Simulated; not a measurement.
**What other settings do to the phonons of (BeTe)2(CuCl)2 [001] superlattice, started as zinc blende**

Wanted: the effect of changed and faulty phonon settings on (BeTe)2(CuCl)2 [001] superlattice, started as zinc blende.

Program: an electronic-structure code. Level of theory: DFT LDA, scalar-relativistic, plane waves, PAW. Results are calculated unless marked as measured.

The structure was built from a prototype and need not be the compound's stable phase.

## (1) The starting structure

The structure is orthorhombic, space group Pmm2 (No. 25). The conventional cell has a = 3.871 Å, b = 3.938 Å, c = 10.339 Å, α = 90.00°, β = 90.00°, γ = 90.00°. Nearest to Be lie 2 Cl at 2.25 Å and 2 Te at 2.34 Å. Nearest to Be lie 4 Te at 2.35 to 2.45 Å. Nearest to Cl lie 4 Cu at 2.22 to 2.36 Å. Nearest to Cl lie 2 Be at 2.25 Å and 2 Cu at 2.35 Å. Nearest to Cu lie 2 Cl at 2.36 Å and 2 Te at 2.44 Å. Nearest to Cu lie 4 Cl at 2.22 to 2.35 Å. Farther neighbours and most contacts between anions are not listed.

## (2) Zone-centre response

The cell comes from relaxations at this level that are not shown. The zone centre is the only wavevector solved here; it holds the modes that light can see, as far as symmetry allows. No field response is asked, since the mesh shows no gap.

Contents of input.yaml:

```yaml
crystal:
  lattice:
    - [2.7374255201, 2.7374255201, 0.0]
    - [-2.7842679642, 2.7842679642, 0.0]
    - [0.0, 0.0, 10.3385535665]
  atoms:
    - { symbol: Be, position: [0.0, 0.0, -0.0189889701] }
    - { symbol: Be, position: [0.5, 0.5, 0.2485454693] }
    - { symbol: Cl, position: [0.5, 0.0, 0.6476051841] }
    - { symbol: Cl, position: [1.0, 0.5, 0.8750092023] }
    - { symbol: Cu, position: [0.0, 0.0, 0.5166493212] }
    - { symbol: Cu, position: [0.5, 0.5, 0.7464496367] }
    - { symbol: Te, position: [0.5, 0.0, 0.1081335024] }
    - { symbol: Te, position: [1.0, 0.5, 0.3765966541] }
kpoints:
  mp_grid: { grid: [12, 12, 4] }
hamiltonian:
  xc: lda
scf:
  occupations: { method: methfessel_paxton, width: 0.2 }
output:
  eigenvalues: true
phonons:
  method: dfpt
```

Run with:

```console
$ dft run input.yaml --threads 4 --pin off --max-ram 14336MiB --backend cpu --events-out ev --progress --plain --runs-dir out
```

Numbers of over 12 decimals in the logs are rounded to 6 here.

The log of the run:

```text
zone centre: on kpoints.mp_grid the ground state, and the responses unless they are solved on pairs of k-points, stand on 222 of the mesh's 576 k-points, reduced under 2 symmetry operations, with k and −k counted as one. Each operation leaves every solved displacement unchanged or reverses it
Engine: dft, aarch64-unknown-linux-gnu
Pseudopotentials: kind: paw
Pseudopotential: Be, paw, valence charge 2, recommended cutoff 420 eV (normal), Be.paw
Pseudopotential: Cl, paw, valence charge 7, recommended cutoff 420 eV (normal), Cl.paw
Pseudopotential: Cu, paw, valence charge 19, recommended cutoff 420 eV (normal), Cu.paw
Pseudopotential: Te, paw, valence charge 16, recommended cutoff 420 eV (normal), Te.paw
Functional definition: SPW92
  exchange = slater_x
  correlation = pw_c
Crystal: 8 atoms, lattice volume = 157.595 Å³
Basis set: ecut = 420 eV, 3115 PW (Γ), exchange–correlation on 54×54×144 points (8 copies of the dense FFT grid, shifted against one another)
Bands: 53, of which v1, the nominal top of the filled ones, is band 44 counted from 1 (43 counted from 0)
Symmetry: 4 space group operations
k-points: 222 of 576 (irreducible under 2 space group operations, time reversal used)
Non-local potential: Be, projectors of the file, l = 0: 2, l = 1: 2, l = 2: 1
Non-local potential: Cl, projectors of the file, l = 0: 2, l = 1: 2, l = 2: 2
Non-local potential: Cu, projectors of the file, l = 0: 3, l = 1: 2, l = 2: 3, l = 3: 1
Non-local potential: Te, projectors of the file, l = 0: 2, l = 1: 2, l = 2: 2, l = 3: 2
PAW form: soft (Blöchl's): semilocal exchange-correlation on the pseudo side does not see the compensation charge
PAW frozen core: Be, regenerated for the run's functional, and the local potential with it (the file was generated under x = pbe(κ = 0.804, μ = 0.219515), c = pbe(β = 0.066725))
PAW frozen core: Cl, regenerated for the run's functional, and the local potential with it (the file was generated under x = pbe(κ = 0.804, μ = 0.219515), c = pbe(β = 0.066725))
PAW frozen core: Cu, regenerated for the run's functional, and the local potential with it (the file was generated under x = pbe(κ = 0.804, μ = 0.219515), c = pbe(β = 0.066725))
PAW frozen core: Te, regenerated for the run's functional, and the local potential with it (the file was generated under x = pbe(κ = 0.804, μ = 0.219515), c = pbe(β = 0.066725))
PAW one-centre angular grid: Be, 110 points (default); XC on 64 Gauss nodes
PAW one-centre angular grid: Cl, 110 points (default); XC on 64 Gauss nodes
PAW one-centre angular grid: Cu, 590 points (default); XC on 64 Gauss nodes
PAW one-centre angular grid: Te, 590 points (default); XC on 64 Gauss nodes
Initial density: superposition of atomic densities (neutral atoms: chi_scale 0, normalization atom), corrected by the library's trained network
Initial wavefunctions: pseudopotential atomic-orbital guess
Functional: x = slater, c = lda
SCF iter   1: F=—  HF=-29032.979945 eV  |F-HF|=—  |Δ(HF+E_count)|=         —  Δρ=1.15e-2  dr2=2.73e-1  ethr=1.77e-3  ⟨swp⟩=9.2  Hψ=51354  notcnv=0
preconditioner: auto → Resta (q_TF=auto, 2.476 Å⁻¹)  ε∞=6.6  [insulator: Δε(μ)=0.330 eV  Ē_g=9.005 eV  σ=0.200 eV  W_gap=0.63  n_scr=48 (ndim 8)  ℏωp=21.3 eV  f_vac=0.027  D(μ)=-0.04/eV (n_scr^D=0)  ε∞_Penn≈6.6]
SCF iter   2: F=—  HF=-29032.944310 eV  |F-HF|=—  |Δ(HF+E_count)|=   3.56e-2  S|Δr|=    0.00e0  Δρ=7.25e-3  dr2=8.90e-2  ethr=3.10e-4  ⟨swp⟩=2.0  Hψ=23608  notcnv=0  defer=206
preconditioner: auto → Kerker (q_TF=auto, 2.476 Å⁻¹)  [metal: Δε(μ)=0.113 eV  Ē_g=9.077 eV  σ=0.200 eV  W_gap=0.43  n_scr=48 (ndim 8)  ℏωp=21.3 eV  f_vac=0.026  D(μ)=0.07/eV (n_scr^D=0)]
SCF iter   3: F=—  HF=-29032.930765 eV  |F-HF|=—  |Δ(HF+E_count)|=   1.35e-2  S|Δr|=    0.00e0  Δρ=4.49e-3  dr2=6.28e-2  ethr=1.01e-4  ⟨swp⟩=2.0  Hψ=21103  notcnv=0  defer=206
SCF iter   4: F=—  HF=-29032.920203 eV  |F-HF|=—  |Δ(HF+E_count)|=   1.06e-2  S|Δr|=    0.00e0  Δρ=1.88e-3  dr2=1.25e-2  ethr=7.13e-5  ⟨swp⟩=1.0  Hψ=13542  notcnv=0  defer=6
SCF iter   5: F=—  HF=-29032.918286 eV  |F-HF|=—  |Δ(HF+E_count)|=   1.92e-3  S|Δr|=    0.00e0  Δρ=8.95e-4  dr2=3.05e-3  ethr=1.42e-5  ⟨swp⟩=2.0  Hψ=14156  notcnv=0  defer=6
SCF iter   6: F=—  HF=-29032.917736 eV  |F-HF|=—  |Δ(HF+E_count)|=   5.51e-4  S|Δr|=    0.00e0  Δρ=3.52e-4  dr2=5.22e-4  ethr=3.46e-6  ⟨swp⟩=2.0  Hψ=13188  notcnv=0  defer=6
SCF iter   7: F=—  HF=-29032.917642 eV  |F-HF|=—  |Δ(HF+E_count)|=   9.35e-5  S|Δr|=    0.00e0  Δρ=2.09e-4  dr2=1.57e-4  ethr=5.93e-7  ⟨swp⟩=1.7  Hψ=11716  notcnv=0  defer=6
SCF iter   8: F=—  HF=-29032.917626 eV  |F-HF|=—  |Δ(HF+E_count)|=   1.65e-5  S|Δr|=    0.00e0  Δρ=1.36e-4  dr2=4.40e-5  ethr=1.79e-7  ⟨swp⟩=2.0  Hψ=14287  notcnv=0  defer=6
SCF iter   9: F=—  HF=-29032.917619 eV  |F-HF|=—  |Δ(HF+E_count)|=   6.59e-6  S|Δr|=    0.00e0  Δρ=3.94e-5  dr2=6.17e-6  ethr=5.00e-8  ⟨swp⟩=2.0  Hψ=14498  notcnv=0  defer=6
SCF iter  10: F=—  HF=-29032.917610 eV  |F-HF|=—  |Δ(HF+E_count)|=   8.83e-6  S|Δr|=    0.00e0  Δρ=2.79e-5  dr2=3.41e-6  ethr=7.01e-9  ⟨swp⟩=2.0  Hψ=18136  notcnv=0  defer=11
SCF iter  11: F=—  HF=-29032.917610 eV  |F-HF|=—  |Δ(HF+E_count)|=   4.16e-7  S|Δr|=    0.00e0  Δρ=2.35e-5  dr2=1.29e-6  ethr=3.87e-9  ⟨swp⟩=2.0  Hψ=14145  notcnv=0  defer=13
SCF iter  12: F=—  HF=-29032.917610 eV  |F-HF|=—  |Δ(HF+E_count)|=   2.09e-7  S|Δr|=    0.00e0  Δρ=6.85e-6  dr2=2.89e-7  ethr=1.47e-9  ⟨swp⟩=2.2  Hψ=15650  notcnv=0  defer=15
SCF iter  13: F=—  HF=-29032.917610 eV  |F-HF|=—  |Δ(HF+E_count)|=   2.70e-8  S|Δr|=    0.00e0  Δρ=7.96e-6  dr2=1.75e-7  ethr=3.29e-10  ⟨swp⟩=2.0  Hψ=20899  notcnv=0  defer=15
SCF iter  14: F=—  HF=-29032.917610 eV  |F-HF|=—  |Δ(HF+E_count)|=   1.29e-8  S|Δr|=    0.00e0  Δρ=8.16e-6  dr2=1.34e-7  ethr=1.99e-10  ⟨swp⟩=2.0  Hψ=19827  notcnv=0  defer=15
SCF iter  15: F=—  HF=-29032.917610 eV  |F-HF|=—  |Δ(HF+E_count)|=   2.41e-8  S|Δr|=    0.00e0  Δρ=2.30e-6  dr2=2.61e-8  ethr=1.53e-10  ⟨swp⟩=2.0  Hψ=14192  notcnv=0  defer=15
SCF iter  16: F=—  HF=-29032.917610 eV  |F-HF|=—  |Δ(HF+E_count)|=   3.88e-9  S|Δr|=    0.00e0  Δρ=7.91e-7  dr2=4.57e-9  ethr=2.97e-11  ⟨swp⟩=2.1  Hψ=14829  notcnv=0  defer=15
SCF iter  17: F=—  HF=-29032.917610 eV  |F-HF|=—  |Δ(HF+E_count)|=  7.35e-10  S|Δr|=    0.00e0  Δρ=3.03e-7  dr2=3.30e-10  ethr=5.20e-12  ⟨swp⟩=2.0  Hψ=15398  notcnv=0  defer=15
SCF iter  18: F=—  HF=-29032.917610 eV  |F-HF|=—  |Δ(HF+E_count)|=  4.37e-11  S|Δr|=    0.00e0  Δρ=1.83e-7  dr2=9.87e-11  ethr=1.00e-12  ⟨swp⟩=1.4  Hψ=13952  notcnv=0  defer=15
SCF iter  19: F=-29032.917610 eV  HF=-29032.917610 eV  |F-HF|=2.91e-11  |Δ(HF+E_count)|=  7.28e-12  S|Δr|=    0.00e0  Δρ=5.91e-8  dr2=6.94e-12  ethr=1.00e-12  ⟨swp⟩=12.1  Hψ=65142  notcnv=0
SCF 1 converged in 19 iterations: F = -29032.917610 eV  dr2 = 6.94e-12
  greatest PAW one-centre occupation: 1.000 electrons in one spin orbital (limit 2), on the Cu atom at site 5 (counted from 0), in its partial waves of l = 1
DFPT response loops at Γ: preconditioner auto → Kerker (q_TF=auto, 2.476 Å⁻¹) (partly filled bands, converged f_vac=0.022); β = 1.00, the filter's whole step (`scf.mixing.beta` (0.50) is not read by the response loops under this deck's `scf.mixing.preconditioner`; to damp them name `kerker` or `kerker_dos`, under which they read `scf.mixing.beta`, and type it under 1.00, their step now; both keys bind the ground state too); Broyden in place of MSR1
SCF converged after 19 iterations
Stability not checked: this state was not tested for a lower state beside it, because cold or Methfessel-Paxton smearing, or corrected tetrahedra, fill the levels in a way that the test cannot read (fill_not_monotonic; see scf.lower_state_search)
Free energy (F): -29032.917610 eV
Harris-Foulkes:  -29032.917610 eV  (|F-HF|=2.91e-11)
Internal energy: -29032.920585 eV  (E = F + TS)
E sigma→0 (E₀):  -29032.918353 eV
Entropy (-TS):   0.002975 eV (0.372 meV/atom)
Fermi energy:    9.206308 eV
Step filling:    the computed levels leave a gap of 0.0013 eV = 0.0 smearing widths at the electron count; against every level under it full and every level over it empty, smearing changes F+E_penalty+E_count by +1.090 meV and its σ→0 estimate by +0.346 meV
--- Per-component energies (eV) ---
  E_band       = -1528.098267
  E_kinetic    = 1330.674086
  E_local      = -16228.555783  (includes V_loc(G=0)·N_el)
  E_nonlocal   = 276.259140
  E_hartree    = 7763.343183
  E_xc         = -673.611579
  E_vxc        = -721.317440  (∫ρ·V_xc dr)
  E_paw        = -13590.979512  (= ΣΔE_a)
  E_vpaw       = -1711.845106  (= ΣTr[D̂ρ^β])
  E_aug_tail   = 0.000207  (compensation charges beyond the density's cutoff)
  E_ewald      = -7912.748528
  E_core_change = 2.698200  (= ΣΔE_core)
  E_smearing   = 0.002975  (= −TS)
  E_closure    = 0.000000  (closes the sum)
  Σ components = -29032.917610   (vs F -29032.917610, Δ=0.00e0)
--- Band table (eV; the first three rows and the last of 222) ---
  k-point 0: bands = [... 40 lower, 6.9235, 7.9883, 8.0048, 8.9642, 9.0786, 9.9417, 10.5253, 11.0911, ... 5 higher]
  k-point 1: bands = [... 40 lower, 7.0430, 7.8227, 7.9253, 8.9332, 9.2326, 10.1105, 10.5018, 11.0825, ... 5 higher]
  k-point 2: bands = [... 40 lower, 7.1942, 7.6765, 7.8466, 8.9022, 9.3216, 10.3947, 10.4473, 11.0339, ... 5 higher]
  k-point 221: bands = [... 40 lower, 6.6463, 6.9070, 6.9728, 7.0496, 10.7252, 10.9205, 11.5949, 12.0006, ... 5 higher]
--- Phonons (Γ-DFPT): 16 representative perturbations + reference, on 222 of 576 k-points (Σ response iterations 59) ---
  k mesh reduced under 2 symmetry operations, with k and −k counted as one. Each operation leaves every solved displacement unchanged or reverses it
  ASR residual: 6.021e-5 → 0.000e0 eV/Å²; symmetrization residual: 4.819e-6 eV/Å²
  ASR residual per site (eV/Å²): 4.65e-6 6.02e-6 3.22e-6 8.08e-6 6.02e-5 2.56e-5 4.02e-5 2.50e-5
  Γ frequencies (cm⁻¹): -184.96 0.00 0.00 0.00 19.91 45.36 51.05 58.96 80.63 90.88 111.00 119.59 141.73 175.37 181.35 195.59 219.98 228.34 297.07 384.78 463.67 518.18 527.19 535.18
  non-analytic LO–TO correction: not included (Born effective charges unavailable; polar crystals: no LO–TO splitting at Γ)
```

Elapsed: 20 min, on 4 threads of Arm Neoverse V1, shared host; peak memory 5.7 GiB; 78 min of CPU time.

This step gave:

* volume per atom: 19.70 Å³
* gap on the k-mesh: 0 eV
* sum-rule residual before enforcement: 6.02e-5 eV/Å²
* point group: mm2
* highest optical mode at the zone centre (no LO-TO term): 535.2 cm⁻¹
* lowest optical zone-centre mode: -185.0 cm⁻¹

Patterns of degenerate modes are one choice out of their space. Modes at Γ, with each element's share of the kinetic energy (negative means imaginary):

```
mode  frequency (cm⁻¹)  symmetry  Be %  Cl %  Cu %  Te %
   1            -185.0        B2    82    18     0     0
   2               0.0  acoustic     4    15    27    54
   3               0.0  acoustic     4    15    27    54
   4               0.0  acoustic     4    15    27    54
   5              19.9        B1     0    12    87     1
   6              45.4        B2     0    19    63    18
   7              51.0        B1     2     2    59    37
   8              59.0        B2     4    12    20    64
   9              80.6        B1     6     1     4    90
  10              90.9        A1     1     4    76    20
  11             111.0        A1     2     7    31    60
  12             119.6        B2    17    63     1    19
  13             141.7        B1     0    81    14     5
  14             175.4        A1     1    22    41    36
  15             181.3        A1     0    57    23    21
  16             195.6        B1     0    90     9     1
  17             220.0        B2     0     0    62    38
  18             228.3        A1     1    93     3     4
  19             297.1        B2     0    72    27     0
  20             384.8        B2    93     0     0     7
  21             463.7        A1    94     1     0     5
  22             518.2        B1    94     0     0     6
  23             527.2        A1    98     1     0     2
  24             535.2        B1    94     0     0     6
```

Displacements in mode 1 (-185.0 cm⁻¹), the largest set to 1:
```
Be1  1.00 -1.00  0.00
Be2  0.02 -0.02  0.00
Cl3 -0.04  0.04  0.00
Cl4 -0.23  0.23  0.00
Cu5  0.00  0.00  0.00
Cu6  0.00  0.00  0.00
Te7  0.00  0.00  0.00
Te8  0.00  0.00  0.00
```

Displacements in mode 15 (181.3 cm⁻¹), the largest set to 1:
```
Be1  0.00  0.00  0.03
Be2  0.00  0.00 -0.06
Cl3  0.00  0.00  0.73
Cl4  0.00  0.00  1.00
Cu5  0.00  0.00 -0.50
Cu6  0.00  0.00 -0.31
Te7  0.00  0.00 -0.32
Te8  0.00  0.00  0.24
```

Before it was imposed, the acoustic sum rule was missed by 6.0e-5 eV/Å². Small misses are needed for a sound result but don't prove that mesh and cutoff are converged. The lowest optical mode is imaginary, 185.0i cm⁻¹, so the energy falls along it.

## (3) Test: a typed displacement of 0.3 Å

The change under test: a typed displacement of 0.3 Å. A short step drowns in force noise and a long one picks up anharmonic terms. Against the base run the input also has finite displacements, to which this key belongs, in place of linear response, in the unit cell and a cap on SCF iterations.

Changes to input.yaml since step 2:

```diff
@@ -20,2 +20,3 @@
   occupations: { method: methfessel_paxton, width: 0.2 }
+  max_iter: 70
 output:
@@ -23,2 +24,4 @@
 phonons:
-  method: dfpt
+  method: fd
+  supercell: [1, 1, 1]
+  amplitude: 0.3
```

The log of the run:

```text
Engine: dft, aarch64-unknown-linux-gnu
Pseudopotentials: kind: paw
Pseudopotential: Be, paw, valence charge 2, recommended cutoff 420 eV (normal), Be.paw
Pseudopotential: Cl, paw, valence charge 7, recommended cutoff 420 eV (normal), Cl.paw
Pseudopotential: Cu, paw, valence charge 19, recommended cutoff 420 eV (normal), Cu.paw
Pseudopotential: Te, paw, valence charge 16, recommended cutoff 420 eV (normal), Te.paw
Functional definition: SPW92
  exchange = slater_x
  correlation = pw_c
Crystal: 8 atoms, lattice volume = 157.595 Å³
Basis set: ecut = 420 eV, 3115 PW (Γ)
Bands: 53, of which v1, the nominal top of the filled ones, is band 44 counted from 1 (43 counted from 0)
Symmetry: 4 space group operations
k-points: 147 of 576 (time reversal used)
Non-local potential: Be, projectors of the file, l = 0: 2, l = 1: 2, l = 2: 1
Non-local potential: Cl, projectors of the file, l = 0: 2, l = 1: 2, l = 2: 2
Non-local potential: Cu, projectors of the file, l = 0: 3, l = 1: 2, l = 2: 3, l = 3: 1
Non-local potential: Te, projectors of the file, l = 0: 2, l = 1: 2, l = 2: 2, l = 3: 2
PAW form: soft (Blöchl's): semilocal exchange-correlation on the pseudo side does not see the compensation charge
PAW frozen core: Be, regenerated for the run's functional, and the local potential with it (the file was generated under x = pbe(κ = 0.804, μ = 0.219515), c = pbe(β = 0.066725))
PAW frozen core: Cl, regenerated for the run's functional, and the local potential with it (the file was generated under x = pbe(κ = 0.804, μ = 0.219515), c = pbe(β = 0.066725))
PAW frozen core: Cu, regenerated for the run's functional, and the local potential with it (the file was generated under x = pbe(κ = 0.804, μ = 0.219515), c = pbe(β = 0.066725))
PAW frozen core: Te, regenerated for the run's functional, and the local potential with it (the file was generated under x = pbe(κ = 0.804, μ = 0.219515), c = pbe(β = 0.066725))
PAW one-centre angular grid: Be, 110 points (default); XC on 64 Gauss nodes
PAW one-centre angular grid: Cl, 110 points (default); XC on 64 Gauss nodes
PAW one-centre angular grid: Cu, 590 points (default); XC on 64 Gauss nodes
PAW one-centre angular grid: Te, 590 points (default); XC on 64 Gauss nodes
Initial density: superposition of atomic densities (neutral atoms: chi_scale 0, normalization atom), corrected by the library's trained network
Initial wavefunctions: pseudopotential atomic-orbital guess
Functional: x = slater, c = lda
SCF iter   1: F=—  HF=-29032.979958 eV  |F-HF|=—  |Δ(HF+E_count)|=         —  Δρ=1.15e-2  dr2=2.73e-1  ethr=1.77e-3  ⟨swp⟩=9.3  Hψ=33972  notcnv=0
preconditioner: auto → Resta (q_TF=auto, 2.476 Å⁻¹)  ε∞=6.6  [insulator: Δε(μ)=0.330 eV  Ē_g=9.005 eV  σ=0.200 eV  W_gap=0.63  n_scr=48 (ndim 8)  ℏωp=21.3 eV  f_vac=0.027  D(μ)=-0.04/eV (n_scr^D=0)  ε∞_Penn≈6.6]
SCF iter   2: F=—  HF=-29032.944279 eV  |F-HF|=—  |Δ(HF+E_count)|=   3.57e-2  S|Δr|=    0.00e0  Δρ=7.25e-3  dr2=8.88e-2  ethr=3.11e-4  ⟨swp⟩=2.0  Hψ=15650  notcnv=0  defer=133
preconditioner: auto → Kerker (q_TF=auto, 2.476 Å⁻¹)  [metal: Δε(μ)=0.113 eV  Ē_g=9.077 eV  σ=0.200 eV  W_gap=0.43  n_scr=48 (ndim 8)  ℏωp=21.3 eV  f_vac=0.026  D(μ)=0.07/eV (n_scr^D=0)]
SCF iter   3: F=—  HF=-29032.930737 eV  |F-HF|=—  |Δ(HF+E_count)|=   1.35e-2  S|Δr|=    0.00e0  Δρ=4.49e-3  dr2=6.26e-2  ethr=1.01e-4  ⟨swp⟩=2.0  Hψ=13987  notcnv=0  defer=133
SCF iter   4: F=—  HF=-29032.920168 eV  |F-HF|=—  |Δ(HF+E_count)|=   1.06e-2  S|Δr|=    0.00e0  Δρ=1.87e-3  dr2=1.23e-2  ethr=7.12e-5  ⟨swp⟩=1.0  Hψ=8969  notcnv=0  defer=4
SCF iter   5: F=—  HF=-29032.918271 eV  |F-HF|=—  |Δ(HF+E_count)|=   1.90e-3  S|Δr|=    0.00e0  Δρ=8.92e-4  dr2=3.02e-3  ethr=1.40e-5  ⟨swp⟩=2.0  Hψ=9385  notcnv=0  defer=4
SCF iter   6: F=—  HF=-29032.917724 eV  |F-HF|=—  |Δ(HF+E_count)|=   5.47e-4  S|Δr|=    0.00e0  Δρ=3.50e-4  dr2=5.14e-4  ethr=3.43e-6  ⟨swp⟩=2.0  Hψ=8773  notcnv=0  defer=4
SCF iter   7: F=—  HF=-29032.917632 eV  |F-HF|=—  |Δ(HF+E_count)|=   9.14e-5  S|Δr|=    0.00e0  Δρ=2.08e-4  dr2=1.56e-4  ethr=5.85e-7  ⟨swp⟩=1.7  Hψ=7763  notcnv=0  defer=4
SCF iter   8: F=—  HF=-29032.917617 eV  |F-HF|=—  |Δ(HF+E_count)|=   1.53e-5  S|Δr|=    0.00e0  Δρ=1.35e-4  dr2=4.38e-5  ethr=1.77e-7  ⟨swp⟩=2.0  Hψ=9469  notcnv=0  defer=4
SCF iter   9: F=—  HF=-29032.917613 eV  |F-HF|=—  |Δ(HF+E_count)|=   3.94e-6  S|Δr|=    0.00e0  Δρ=3.93e-5  dr2=6.12e-6  ethr=4.98e-8  ⟨swp⟩=2.0  Hψ=9619  notcnv=0  defer=4
SCF iter  10: F=—  HF=-29032.917607 eV  |F-HF|=—  |Δ(HF+E_count)|=   6.40e-6  S|Δr|=    0.00e0  Δρ=2.78e-5  dr2=3.39e-6  ethr=6.95e-9  ⟨swp⟩=2.0  Hψ=12011  notcnv=0  defer=7
[...]
SCF 1 converged in 17 iterations: F = -29032.917606 eV  dr2 = 3.22e-10
[...]
Symmetry: 2 space group operations
k-points: 182 of 576 (time reversal used)
[...]
SCF 2 converged in 12 iterations: F = -29032.851373 eV  dr2 = 1.50e-11
[...]
SCF 3 converged in 12 iterations: F = -29032.749296 eV  dr2 = 7.60e-11
[...]
SCF 4 converged in 18 iterations: F = -29032.460746 eV  dr2 = 7.09e-11
[...]
SCF 5 converged in 18 iterations: F = -29032.508201 eV  dr2 = 1.26e-11
[...]
SCF 6 converged in 19 iterations: F = -29032.801254 eV  dr2 = 1.24e-11
[...]
SCF 7 converged in 13 iterations: F = -29032.716580 eV  dr2 = 2.74e-11
[...]
SCF 8 converged in 12 iterations: F = -29032.492710 eV  dr2 = 5.54e-11
[...]
SCF 9 converged in 13 iterations: F = -29032.280814 eV  dr2 = 2.13e-11
[...]
SCF 10 converged in 17 iterations: F = -29032.581948 eV  dr2 = 9.78e-11
[...]
```

The job ended after 12 min (4 threads; peak memory 1.6 GiB).

The run was cut off at the time limit after its SCF cycle had converged; no result of it is taken.

The program's message: “Warning: RAYON”

The fault put into the input: a displacement far too long.

(Continued in part 2 of 2.)

[Logs are printed without paths, hosts, clocks, repeated set-up lines and the standing remarks that a program may print on its own settings, such as how far it seeks lower states.]

[Hosts, paths, dates, database ids (printed as entryN), source tags and the programs' standing remarks are cut or masked in the printed files.]
